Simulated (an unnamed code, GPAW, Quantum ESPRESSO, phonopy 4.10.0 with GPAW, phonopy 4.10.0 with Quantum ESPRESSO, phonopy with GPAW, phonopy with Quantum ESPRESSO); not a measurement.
**LiBeI3 (Pm-3m): frozen phonons in the unit cell**

Aim: the zone-centre modes of LiBeI3 (Pm-3m) from the forces on displaced atoms, in more than one program.

Method: DFT PBE, plane waves, GBRV ultrasoft pseudopotentials (first level), in Quantum ESPRESSO 7.5.

This is a report of a sequence of runs, with most program output left out.

The structure was built from a prototype and need not be the compound's stable phase.

**1. Starting point**

It takes space group Pm-3m (No. 221, cubic). The conventional cell has a = 5.141 Å, b = 5.141 Å, c = 5.141 Å, α = 90.00°, β = 90.00°, γ = 90.00°. Nearest to Li lie 12 I at 3.64 Å. Be has 6 I at 2.57 Å nearest. I has 2 Be at 2.57 Å nearest. Farther neighbours and most contacts between anions are not listed.

**2. A probe with smearing**

A cheap run with smearing and empty bands tells whether the crystal has a gap, which sets the smearing width and the k meshes later on.

This step: DFT PBE, scalar-relativistic, plane waves, PAW; PAW set soft_1 (unnamed code).

input.yaml

```yaml
crystal:
  lattice:
    - [5.141, 0.0, 0.0]
    - [0.0, 5.141, 0.0]
    - [0.0, 0.0, 5.141]
  atoms:
    - { symbol: Li, position: [0.0, 0.0, 0.0] }
    - { symbol: Be, position: [0.5, 0.5, 0.5] }
    - { symbol: I, position: [0.5, 0.5, 0.0] }
    - { symbol: I, position: [0.5, 0.0, 0.5] }
    - { symbol: I, position: [0.0, 0.5, 0.5] }
kpoints:
  mp_grid: { grid: [4, 4, 4] }
hamiltonian:
  xc: pbe
  pseudopotentials: { kind: paw, paw: { folder: soft_1 } }
scf:
  occupations: { method: gaussian, width: 0.1 }
output:
  forces: true
  stress: true
  eigenvalues: true
```

On the command line:

```console
$ dft run input.yaml --threads 4 --pin off --max-ram 9216MiB --backend cpu --events-out ev --progress --plain --runs-dir out
```

Wall time 1.1 s (4 threads of Arm Neoverse V2, shared host); peak memory 0.41 GiB.

Numbers from this step:

```
pressure          : 5.768 GPa
volume per atom   : 27.18 Å³
gap on the k-mesh : 0 eV
```

No gap opens on this mesh, so smearing is kept; the start stands at 5.8 GPa.

**3. The level's own cell, Quantum ESPRESSO PBE**

A level has its own equilibrium cell, which is sought here; levels that aren't relaxed below take the first one's cell. Plane waves with GBRV ultrasoft potentials: the basis doesn't move with the atoms and converges with the cutoff.

This step: DFT PBE, plane waves, GBRV ultrasoft pseudopotentials (Quantum ESPRESSO 7.5).

relax.py

```python
import os
import numpy as np
from ase.io import read, write
from ase.calculators.espresso import Espresso, EspressoProfile
from ase.constraints import FixSymmetry
from ase.optimize import BFGS
from ase.filters import FrechetCellFilter

def calculator(label):
    return Espresso(profile=EspressoProfile(command='mpirun -n 4 pw.x -nk 4', pseudo_dir=os.path.abspath('pseudo')), directory=label,
                    pseudopotentials={'Li': 'Li.upf', 'Be': 'Be.upf', 'I': 'I.upf'}, kpts=(8, 8, 8),
                    input_data=dict(ecutwfc=61.0, ecutrho=366.0, occupations='smearing', smearing='fd', degauss=0.00735, conv_thr=1e-10,
                                    mixing_beta=0.7, electron_maxstep=200, tprnfor=True, tstress=True, disk_io='none'))

atoms = read('POSCAR')
atoms.set_constraint(FixSymmetry(atoms, symprec=1e-3))
atoms.calc = calculator('relax')
opt = BFGS(FrechetCellFilter(atoms), trajectory='relax.traj')
if not opt.run(fmax=0.002, steps=80):
    raise RuntimeError('relaxation not converged')
print('cell', atoms.cell.cellpar().round(4), 'volume per atom', round(atoms.get_volume() / len(atoms), 4))
```

POSCAR

```
Li Be I 
 1.0000000000000000
     5.1410000000000000    0.0000000000000000    0.0000000000000000
     0.0000000000000000    5.1410000000000000    0.0000000000000000
     0.0000000000000000    0.0000000000000000    5.1410000000000000
 Li  Be  I  
   1   1   3
Direct
  0.0000000000000000  0.0000000000000000  0.0000000000000000
  0.5000000000000000  0.5000000000000000  0.5000000000000000
  0.5000000000000000  0.5000000000000000  0.0000000000000000
  0.5000000000000000  0.0000000000000000  0.5000000000000000
  0.0000000000000000  0.5000000000000000  0.5000000000000000
```

On the command line:

```console
$ python relax.py
```

Step by step:

```tsv
step	energy less that of the first step (eV)	volume (Å³)
1	0.0000	135.88
2	-0.0377	136.99
3	-0.3472	154.46
4	-0.3603	158.77
5	-0.3606	159.54
```

```tsv
conventional cell, symmetrised	before	after	change
a (Å)	5.141	5.424	+5.5 %
b (Å)	5.141	5.424	+5.5 %
c (Å)	5.141	5.424	+5.5 %
volume (Å³/atom)	27.18	31.91	+17.4 %
```

Final coordinates:

```xyz
5
Lattice="5.4236 0.0000 0.0000 0.0000 5.4236 0.0000 0.0000 0.0000 5.4236" Properties=species:S:1:pos:R:3 pbc="T T T"
Li    0.0000    0.0000    0.0000
Be    2.7118    2.7118    2.7118
I     2.7118    2.7118    0.0000
I     2.7118    0.0000    2.7118
I     0.0000    2.7118    2.7118
```

Numbers from this step:

| Property | Result |
| --- | --- |
| volume per atom | 31.91 Å³ |

The cutoff is raised for this step, since the stress converges more slowly than the forces and a low one would shrink the cell.

**4. Forces on displaced atoms, Quantum ESPRESSO PBE (own cell)**

At the zone centre all cells move alike, so single atoms of the unit cell are moved, by 0.02 Å along the few directions that symmetry leaves unlike.

forces.py

```python
import os
import numpy as np
from ase.io import read, write
from ase.calculators.espresso import Espresso, EspressoProfile
from glob import glob

def calculator(label):
    return Espresso(profile=EspressoProfile(command='mpirun -n 4 pw.x -nk 4', pseudo_dir=os.path.abspath('pseudo')), directory=label,
                    pseudopotentials={'Li': 'Li.upf', 'Be': 'Be.upf', 'I': 'I.upf'}, kpts=(8, 8, 8),
                    input_data=dict(ecutwfc=45.0, ecutrho=270.0, occupations='smearing', smearing='fd', degauss=0.00735, conv_thr=1e-10,
                                    mixing_beta=0.7, electron_maxstep=200, tprnfor=True, tstress=False, disk_io='none'))

forces = []
for name in sorted(glob('POSCAR-*')):
    atoms = read(name, format='vasp')
    atoms.calc = calculator(name.replace('POSCAR', 'disp'))
    forces.append(atoms.get_forces())
    print(name, 'energy', round(atoms.get_potential_energy(), 6), 'eV  largest force', round(float(abs(forces[-1]).max()), 5), 'eV/A', flush=True)
np.save('forces.npy', np.array(forces))
```

POSCAR

```
Li Be I 
 1.0000000000000000
     5.4236425000000024    0.0000000000000000    0.0000000000000000
     0.0000000000000000    5.4236425000000024    0.0000000000000000
     0.0000000000000000    0.0000000000000000    5.4236425000000024
 Li  Be  I  
   1   1   3
Direct
  0.0000000000000000  0.0000000000000000  0.0000000000000000
  0.5000000000000000  0.5000000000000000  0.5000000000000000
  0.5000000000000000  0.5000000000000000  0.0000000000000000
  0.5000000000000000  0.0000000000000000  0.5000000000000000
  0.0000000000000000  0.5000000000000000  0.5000000000000000
```

displace.py

```python
import phonopy
from phonopy.interface.calculator import read_crystal_structure, write_supercells_with_displacements

cell, info = read_crystal_structure('POSCAR', interface_mode='vasp')
ph = phonopy.Phonopy(cell, supercell_matrix=[1, 1, 1], primitive_matrix='P')
ph.generate_displacements(distance=0.02)
write_supercells_with_displacements('vasp', ph.supercell, ph.supercells_with_displacements)
ph.save('phonopy_disp.yaml')
print(len(ph.supercells_with_displacements), 'displaced supercells of', len(ph.supercell), 'atoms')
```

On the command line:

```console
$ python displace.py
$ python forces.py
```

The largest force components lie between 0.015 and 0.045 eV/Å. The forces are taken at 45 Ry, well under the cutoff of the relaxation, so they carry a larger basis error.

**5. From forces to phonons, Quantum ESPRESSO PBE (own cell)**

Forces over shifts give the constants, symmetry fills in the rest, and the drift of the forces is removed so that the acoustic modes vanish at Γ.

phonons.py

```python
import numpy as np
import phonopy

ph = phonopy.load('phonopy_disp.yaml', produce_fc=False, is_nac=False)
f = np.load('forces.npy')
ph.forces = f - f.mean(axis=1, keepdims=True)
ph.produce_force_constants()
ph.symmetrize_force_constants()
ph.run_qpoints([[0, 0, 0]])
print('THz', np.round(ph.qpoints.frequencies[0], 3))
ph.set_irreps([0, 0, 0], degeneracy_tolerance=0.05)
ph.show_irreps()
```

On the command line:

```console
$ python phonons.py
```

Numbers from this step:

```
highest optical zone-centre mode (no LO-TO term) : 88.74 cm⁻¹
lowest optical zone-centre mode                  : -268.7 cm⁻¹
```

No LO-TO term; unit eigenvectors of the mass-weighted matrix. Modes at Γ, with each element's share of the kinetic energy (negative means imaginary):

```tsv
mode	frequency (cm⁻¹)	symmetry	Li %	Be %	I %
1	-268.7	T1u	0	96	4
2	-268.7	T1u	0	96	4
3	-268.7	T1u	0	96	4
4	-176.5	T1u	97	1	3
5	-176.5	T1u	97	1	3
6	-176.5	T1u	97	1	3
7	-25.1	T2u	0	0	100
8	-25.1	T2u	0	0	100
9	-25.1	T2u	0	0	100
10	0.0	T1u	2	2	96
11	0.0	T1u	2	2	96
12	0.0	T1u	2	2	96
13	88.7	T1u	1	1	98
14	88.7	T1u	1	1	98
15	88.7	T1u	1	1	98
```

Displacements in mode 2 (-268.7 cm⁻¹), the largest set to 1:
```
Li1  0.00  0.08  0.08
Be2  0.00  0.99  1.00
I3   0.00 -0.01 -0.05
I4   0.00 -0.05 -0.01
I5   0.00 -0.01 -0.01
```

Displacements in mode 15 (88.7 cm⁻¹), the largest set to 1:
```
Li1  0.01 -0.47 -0.59
Be2 -0.01  0.41  0.52
I3   0.01 -0.40  1.00
I4   0.01  0.79 -0.50
I5  -0.02 -0.40 -0.50
```

The lowest optical mode at Γ is imaginary, 269i cm⁻¹.

**6. Displaced cells, GPAW PBE**

Plane waves don't move with the atoms and converge with the cutoff; the PAW setups add fixed atomic parts.

This step: DFT PBE, scalar-relativistic, plane waves, GPAW PAW setups (GPAW 26.7.0).

forces.py

```python
import os
import numpy as np
from ase.io import read, write
from gpaw import GPAW, PW, FermiDirac
from glob import glob
from ase.parallel import parprint, world

def calculator(label):
    return GPAW(mode=PW(650), xc='PBE', kpts={'size': (8, 8, 8), 'gamma': True}, occupations=FermiDirac(0.1),
                convergence={'forces': 1e-4, 'density': 1e-7}, maxiter=200, txt=label + '.txt')

forces = []
for name in sorted(glob('POSCAR-*')):
    atoms = read(name, format='vasp')
    atoms.calc = calculator(name.replace('POSCAR', 'disp'))
    forces.append(atoms.get_forces())
    parprint(name, 'energy', round(atoms.get_potential_energy(), 6), 'eV  largest force', round(float(abs(forces[-1]).max()), 5), 'eV/A', flush=True)
if world.rank == 0:
    np.save('forces.npy', np.array(forces))
```

POSCAR is that of step 4.

displace.py is that of step 4.

On the command line:

```console
$ python displace.py
$ mpirun -n 4 gpaw python forces.py
```

Worked out from the results:

```
net force left over, by displaced cell : 1.00e-5, 0, 0 eV/Å
```

The largest force components lie between 0.015 and 0.047 eV/Å.

**7. From forces to phonons, GPAW PBE**

phonons.py is that of step 5.

On the command line:

```console
$ python phonons.py
```

Numbers from this step:

```yaml
highest_optical_zone_centre_mode_no_lo_to_term: 89.22 cm⁻¹
lowest_optical_zone_centre_mode: -270.9 cm⁻¹
```

No LO-TO term; unit eigenvectors of the mass-weighted matrix. Modes at Γ, with each element's share of the kinetic energy (negative means imaginary):

```tsv
mode	frequency (cm⁻¹)	symmetry	Li %	Be %	I %
1	-270.9	T1u	0	96	3
2	-270.9	T1u	0	96	3
3	-270.9	T1u	0	96	3
4	-174.5	T1u	97	0	3
5	-174.5	T1u	97	0	3
6	-174.5	T1u	97	0	3
7	-22.9	T2u	0	0	100
8	-22.9	T2u	0	0	100
9	-22.9	T2u	0	0	100
10	0.0	T1u	2	2	96
11	0.0	T1u	2	2	96
12	0.0	T1u	2	2	96
13	89.2	T1u	1	1	98
14	89.2	T1u	1	1	98
15	89.2	T1u	1	1	98
```

The highest optical mode goes from 88.7 cm⁻¹ in the first level to 89.2 cm⁻¹ in the same cell.

**8. Side by side: Quantum ESPRESSO PBE GBRV ultrasoft 45 (own cell) and GPAW PBE 650**

Modes are matched by rank at each shared wavevector, so modes of unlike symmetry can be paired where their order differs.

Worked out from the results:

| Item | Value |
| --- | --- |
| root-mean-square difference | 1.88 cm⁻¹ |
| largest difference | 2.26 cm⁻¹ |

Mode numbers are those of the first run; the acoustic modes at Γ are left out. Frequencies side by side, by row:

```tsv
q (reciprocal lattice)	mode	Quantum ESPRESSO PBE GBRV ultrasoft 45 (own cell) (cm⁻¹)	GPAW PBE 650 (cm⁻¹)
0 0 0	1	-268.7	-270.9
0 0 0	2	-268.7	-270.9
0 0 0	3	-268.7	-270.9
0 0 0	4	-176.5	-174.5
0 0 0	5	-176.5	-174.5
0 0 0	6	-176.5	-174.5
0 0 0	7	-25.14	-22.88
0 0 0	8	-25.14	-22.88
0 0 0	9	-25.14	-22.88
0 0 0	13	88.74	89.22
0 0 0	14	88.74	89.22
0 0 0	15	88.74	89.22
```

The largest difference on the solved modes is 2.3 cm⁻¹, 0.84 % of the first level's largest frequency in size.

**9. All levels side by side**

Results are set side by side.

Optical modes at the zone centre, no LO-TO term. Levels:

```tsv
level	volume (Å³/atom)	highest (cm⁻¹)	median (cm⁻¹)	lowest optical (cm⁻¹)	imaginary modes
Quantum ESPRESSO PBE GBRV ultrasoft 45 (own cell)	31.91	88.7	-100.8	-268.7	9
GPAW PBE 650	31.91	89.2	-98.7	-270.9	9
```

The highest mode spans 88.7 to 89.2 cm⁻¹ over the rows.

**10. Outcome**

```
space group after relaxation                                                       : Pm-3m
highest and lowest optical mode, Quantum ESPRESSO PBE GBRV ultrasoft 45 (own cell) : 89 and -269 cm⁻¹
highest and lowest optical mode, GPAW PBE 650                                      : 89 and -271 cm⁻¹
highest optical zone-centre mode (no LO-TO term) (first level)                     : 88.7 cm⁻¹
```

What this shows: With Quantum ESPRESSO PBE the optical modes of LiBeI3 at the zone centre run from 269i to 89 cm⁻¹, so the structure is a saddle point at this level. In the first level's cell, GPAW PBE 650 misses Quantum ESPRESSO PBE GBRV ultrasoft 45 by 0.70 % of its largest frequency in size (root mean square). Imaginary modes count as negative numbers here; near zero a small change of the force constants moves a frequency far, so these shares overstate differences in soft modes and another measure could rank the levels otherwise. Where modes are paired by rank, a crossing of modes can hide larger changes than these shares show. Every level has imaginary modes at the zone centre, so this structure is a saddle point. These are harmonic frequencies at zero temperature: anharmonic shifts and linewidths and thermal expansion are left out. Spin-orbit coupling is left out, which can matter for the heavy elements here. The functional closes or nearly closes the gap here, so the crystal was run with smearing as for a metal, whatever it is in nature. The structure is a hypothetical one, built on a prototype. The electrons are smeared by 0.1 eV in the forces, which acts like an electron temperature; in a metal or semimetal, modes can move by several per cent with it and with the k mesh.

[Host names and launcher messages were left out of these logs when they were recorded.]

[Logs are printed without paths, hosts, clocks, repeated set-up lines and the standing remarks that a program may print on its own settings, such as how far it seeks lower states.]

[Hosts, paths, dates, database ids (printed as entryN), source tags and the programs' standing remarks are cut or masked in the printed files.]
